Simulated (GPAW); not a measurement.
# SnS2 (2H monolayer): G0W0 with GPAW, start to end, part 2 of 2

How does a plane-wave GW calculation on SnS2 (2H monolayer) run from the first input to the gap?

GPAW 26.7.0; PBE and many-body steps on it, plane waves. Known limits of the many-body steps: not at the basis limit; no spin-orbit coupling.

So far. Step 3 (Ground state): The gap is indirect, with the least direct gap 0.29 eV higher. Step 4 (Empty states on the mesh, 9×9×1 mesh, 270 bands): On this mesh the gap is 0.868 eV. The earlier step found 0.796 eV, so this mesh misses an edge.

## (5) Screening and self-energy, 9×9×1 mesh, 120 bands, screening to 48 eV

Now the one-shot GW correction: screening in the RPA, then the self-energy of the levels asked for.

This step: G0W0 on PBE, plane waves, PAW.

The input, run.py:

```python
import json
import numpy as np
from gpaw.mpi import world
from gpaw.response.g0w0 import G0W0

gw = G0W0('full.gpw',
    filename='gw',
    kpts=[0, 9],
    bands=(11, 15),
    ecut=48,
    nbands=120,
    truncation='2D',
    integrate_gamma='sphere',
    q0_correction=True,
    frequencies={'type': 'nonlinear', 'domega0': 0.15, 'omega2': 15.0},
    eta=0.1,
    nblocksmax=True)
gw.calculate()
res = {mode: {k: v for k, v in r.items() if k != 'sigma_eskwn'}
       for mode, r in gw.all_results.items()}

if world.rank == 0:
    with open('result.json', 'w') as f:
        json.dump(res, f, default=lambda x: x.tolist())
```

Command:

```bash
$ mpirun -n 4 gpaw python run.py
```

Numbers of over 12 decimals in the logs are rounded to 6 here.

What it wrote:

```text
Using integrator: PointIntegrator
NonLinearFrequencyDescriptor(from 0.000 to 67.346 eV, 158 points)
Nonperiodic BCs:  [False False  True]
Using integrator: PointIntegrator
NonLinearFrequencyDescriptor(from 0.000 to 67.346 eV, 158 points)
Nonperiodic BCs:  [False False  True]
Applying analytical 2D correction to W:
    Evaluating Gamma point contribution to W on a 17x17x1 grid
  ___  _ _ _
 |   || | | |
 | | || | | |
 |__ ||_____|
 |___|

BZ k-points: Symmetries present (total): 12

  [... matrices ...]
81 k-points: 9 x 9 x 1 Monkhorst-Pack grid
12 k-points in the irreducible part of the Brillouin zone
       k-points in crystal coordinates                weights
   0:     0.00000000    0.00000000    0.00000000          1/81
   1:     0.11111111    0.00000000    0.00000000          6/81
   2:     0.22222222   -0.11111111    0.00000000          6/81
   3:     0.22222222    0.00000000    0.00000000          6/81
   4:     0.33333333   -0.11111111    0.00000000         12/81
   5:     0.33333333    0.00000000    0.00000000          6/81
   6:     0.33333333    0.33333333    0.00000000          2/81
   7:     0.44444444   -0.22222222    0.00000000          6/81
   8:     0.44444444   -0.11111111    0.00000000         12/81
   9:     0.44444444    0.00000000    0.00000000          6/81
          ...
  11:     0.44444444    0.44444444    0.00000000          6/81

Distributing spins, k-points and bands (1 x 2 x 4) over 1 process
Number of blocks: 4

Quasi particle states:
k-points (IBZ indices): [0, 9]
Band range: (11, 15)
  [... matrices ...]
Computational parameters:
Plane wave cut-off: 48 eV
Number of bands: 120
Coulomb cutoff: 2D
Broadening: 0.1 eV

fxc modes: GW
Kernel: RPA
Using full-frequency real axis integration
Summing all q:

Calculating screened Coulomb potential
2D Coulomb truncation
NonLinearFrequencyDescriptor(from 0.000 to 67.346 eV, 158 points)
Removing empty qpoint cache files...

Calculating chi0 body with:
    Ground state adapter containing:
    Number of spins: 1
    Number of kpoints: 81
    Number of irreducible kpoints: 12
    Number of completely occupied states: 13
    Number of partially occupied states: 13
    Occupied states memory: 4.498901 M / cpu

    Linear response parametrization:
    q_c: [0.0, 0.0, 0.0]
    Number of frequency points: 158
    Planewave cutoff: 48.0
    Number of bands: 120
    Number of planewaves: 113
    Broadening (eta): 0.1
    comm.size: 4
    kncomm.size: 1
    blockcomm.size: 4

    Memory estimate of potentially large arrays:
        chi0_wGG: 7.696159 M / cpu
Integrating chi0 body.

Symmetries of q_c:
    Direct symmetries (Uq -> q): 12
    Indirect symmetries (TUq -> q): 12
In total 24 allowed symmetries.

  [... matrices ...]
12 groups of equivalent kpoints. 85.185185% reduction.

Integral kind: spectral function
Integrating chi0 head and wings.

Symmetries of q_c:
    Direct symmetries (Uq -> q): 12
    Indirect symmetries (TUq -> q): 12
In total 24 allowed symmetries.

  [... matrices ...]
12 groups of equivalent kpoints. 85.185185% reduction.

Integral kind: spectral function wings

Calculating chi0 body with:
    Ground state adapter containing:
    Number of spins: 1
    Number of kpoints: 81
    Number of irreducible kpoints: 12
    Number of completely occupied states: 13
    Number of partially occupied states: 13
[... the further q-points ...]

Results:
f:      Occupation numbers
eps:     KS-eigenvalues [eV]
vxc:     KS vxc [eV]
exx:     Exact exchange [eV]
sigma:   Self-energies [eV]
dsigma:  Self-energy derivatives
Z:       Renormalization factors
qp:      QP-energies [eV]

k-point 0 (0): (0.000, 0.000, 0.000)                GW
band       f     eps     vxc     exx   sigma  dsigma       Z      qp
                                                                   GW
  11   1.000  -1.559 -15.793 -17.953   1.745  -0.366   0.732  -1.863
  12   1.000  -1.559 -15.793 -17.953   1.745  -0.366   0.732  -1.863
  13   0.000  -0.443 -14.543 -11.234  -1.974  -0.309   0.764   0.576
  14   0.000   3.035 -12.308  -7.897  -3.237  -0.263   0.792   3.964

k-point 1 (9): (0.444, 0.000, 0.000)                GW
band       f     eps     vxc     exx   sigma  dsigma       Z      qp
                                                                   GW
  11   1.000  -2.164 -15.444 -17.865   1.895  -0.383   0.723  -2.544
  12   1.000  -1.886 -15.036 -17.913   2.202  -0.384   0.722  -2.374
  13   0.000  -0.691 -14.369 -10.887  -2.012  -0.321   0.757   0.422
  14   0.000   1.299 -11.887  -7.775  -3.025  -0.297   0.771   2.137
```

Wall time 2.4 min (4 MPI ranks of Arm Neoverse V1, shared host); peak memory 1.9 GiB.

This step gave:

```
G0W0 gap on the points computed              : 2.284 eV
least direct G0W0 gap on the computed points : 2.439 eV
Z at the valence top                         : 0.7322
Z at the conduction bottom                   : 0.7572
starting gap on the mesh                     : 0.8677 eV
k of the valence top                         : 0, 0, 0
k of the conduction bottom                   : 0.4444, 0, 0
```

The gap on the mesh goes from 0.87 eV to 2.28 eV, a correction of +1.42 eV. The start differs from the 0.80 eV found before because the two sample other k points.

Limits: finite bands, cutoff and mesh; no spin-orbit coupling. v1 is the top filled band, c1 the lowest empty one. The levels before and after the correction (eV, zero at the valence-band top of each column):

```csv
,conduction bottom,valence top
Kohn-Sham,0.87,0.00
G0W0,2.28,0.00
```

```csv
,level,energy (eV)
Kohn-Sham,Γ v2-v1,0.000
Kohn-Sham,Γ c1,1.116
Kohn-Sham,Γ c2,4.594
Kohn-Sham,(0.444 0 0) v2,-0.605
Kohn-Sham,(0.444 0 0) v1,-0.327
Kohn-Sham,(0.444 0 0) c1,0.868
Kohn-Sham,(0.444 0 0) c2,2.858
G0W0,Γ v2-v1,0.000
G0W0,Γ c1,2.439
G0W0,Γ c2,5.827
G0W0,(0.444 0 0) v2,-0.681
G0W0,(0.444 0 0) v1,-0.511
G0W0,(0.444 0 0) c1,2.284
G0W0,(0.444 0 0) c2,4.000
```

## (6) Where the time went

Times are wall times on 4 MPI ranks of Arm Neoverse V1, shared host, good to a factor of about two.

```csv
step,time,share,memory (GiB)
relaxation,43 s,14 %,0.98
ground state,9.5 s,3 %,0.73
empty states on the mesh,1.9 min,37 %,4.5
screening and self-energy,2.4 min,46 %,1.9
```

## (7) Outcome

```
PBE gap                              : 0.80 eV, indirect
G0W0 gap on the mesh                 : 2.28 eV
G0W0 gap over the zone (rigid shift) : 2.21 eV
GW settings                          : 9×9×1 mesh, 120 bands, screening to 48 eV, full frequency, Hilbert transform
known limits                         : not at the basis limit; no spin-orbit coupling
```

G0W0 moves the gap on the mesh from 0.87 eV to 2.28 eV (+1.42 eV), with Z of 0.73 and 0.76 at the edges. The mesh misses the band edges by 0.07 eV in all; a rigid shift gives 2.21 eV for the zone. Only 2 of the mesh's irreducible points were corrected, so a valley elsewhere could overtake. Bands and cutoff are finite, so the gap is not at the basis limit. The miss can reach some tenths of an eV and take either sign; the mesh is an error of its own. These stock PAW sets were not made for GW. In the G0W0 run levels were corrected at 2 k points alone, so a gap called «on the mesh» is the least over those, and an edge elsewhere would be missed. A denser mesh or path gives a starting gap of 0.80 eV: the GW mesh misses a band edge, so its gaps are not the fundamental one. The many-body steps are scalar-relativistic: spin-orbit coupling is not in them.

[Paths, hosts, dates, memory and timing lines, banners, echoed tables and standing remarks are left out of the program output.]

[Logs are printed without paths, hosts, clocks, repeated set-up lines and the standing remarks that a program may print on its own settings, such as how far it seeks lower states.]

[Runs of the session that timed out or met a known fault of the program may be left out.]

[Hosts, paths, dates, database ids (printed as entryN), source tags and the programs' standing remarks are cut or masked in the printed files.]
